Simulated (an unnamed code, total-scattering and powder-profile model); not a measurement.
# A powder scan of Zn3Br

Simulated profile: kinematic lines, pseudo-Voigt shape with a Gaussian part from the instrument and a Lorentzian part 0.9λ/(D cos θ) + 4ε tan θ from the sample; no absorption or asymmetry.

Set-up: Cu Kα1+Kα2 X-rays, λ = 1.5406 Å (Kα1); 5° to 85° in steps of 0.02°; instrument width H² = U tan²θ + V tan θ + W with U = 0.0213, V = -0.00498, W = 0.0074 deg²; strongest peak 3000 counts, Poisson noise, background 5 % of it at low angle. The phase is pure Zn3Br. The structure is made up (other elements in a known structure type) and was relaxed with DFT (r2SCAN) in that symmetry; it need not be stable. Peaks picked from the smoothed scan:

| 2θ (°) | height | FWHM (°) |
| --- | --- | --- |
| 30.805 | 45.9 | 0.155 |
| 36.850 | 100.0 | 0.174 |
| 47.855 | 19.3 | 0.213 |
| 57.979 | 18.9 | 0.256 |
| 58.779 | 17.3 | 0.247 |
| 64.171 | 3.1 | 0.191 |
| 70.016 | 3.9 | 0.348 |
| 78.391 | 4.9 | 0.255 |
| 81.818 | 8.6 | 0.377 |
| 83.846 | 4.1 | 0.211 |

Picked widths are read at half the prominence, so those of peaks with close neighbours or at the end of the range are artefacts. Each line has a Kα2 partner, which isn't picked apart here.

Q: What cell do the peaks give, and how far can it be trusted?

On tetragonal axes (1/d² = (h² + k²)/a² + l²/c²) the peaks free of neighbours at other d are 30.805° = 004, 36.850° = 112, 47.855° = 200, 57.979° = 204, 58.779° = 116, 64.171° = 008, 70.016° = 220, 78.391° = 224, 81.818° = 312, 83.846° = 208. Least squares on the picked positions gives a = 3.7987 Å, c = 11.6040 Å, r.m.s. 0.0112° in 2θ. Where Kα1 and Kα2 aren't resolved the maximum lies above the Kα1 position, which biases the cell low.

The simulation used a = 3.7991 Å, c = 11.6056 Å in I4/mmm, with microstrain 0.0005; 12 lines above 0.2 % of the strongest lie in the range and 10 maxima were picked. The fitted edges miss the true ones by up to 0.0016 Å.

All indices obey h+k+l=2n, so the lattice is body-centred (I). The space group sets no further condition on zones or rows. Absences alone leave I4, I-4, I4/m, I422, I4mm, I-4m2, I-42m and I4/mmm; intensities must choose among them. The listed lines don't settle it: they also obey conditions that the true group lacks (for one, 0kl: l=2n; hk0: k=2n; hhl: 2h+l=4n), since the lines that break them are weak, overlapped or out of range. Groups such as I4_1/acd, I4_1cd, I4_1/amd, I4_1md, I-42d, I4cm, I-4c2 and I4/mcm, each with conditions of its own, can't be excluded from this list.

Cost of the run (unnamed code, cell relaxation, r2SCAN, Zn3Br, 4 atoms, k-mesh 8×8×8, cutoff 500 eV): 58 s of wall time on 4 threads of AMD EPYC 7B13 (Zen 3), shared host.

[A formula made up here can match a known compound.]
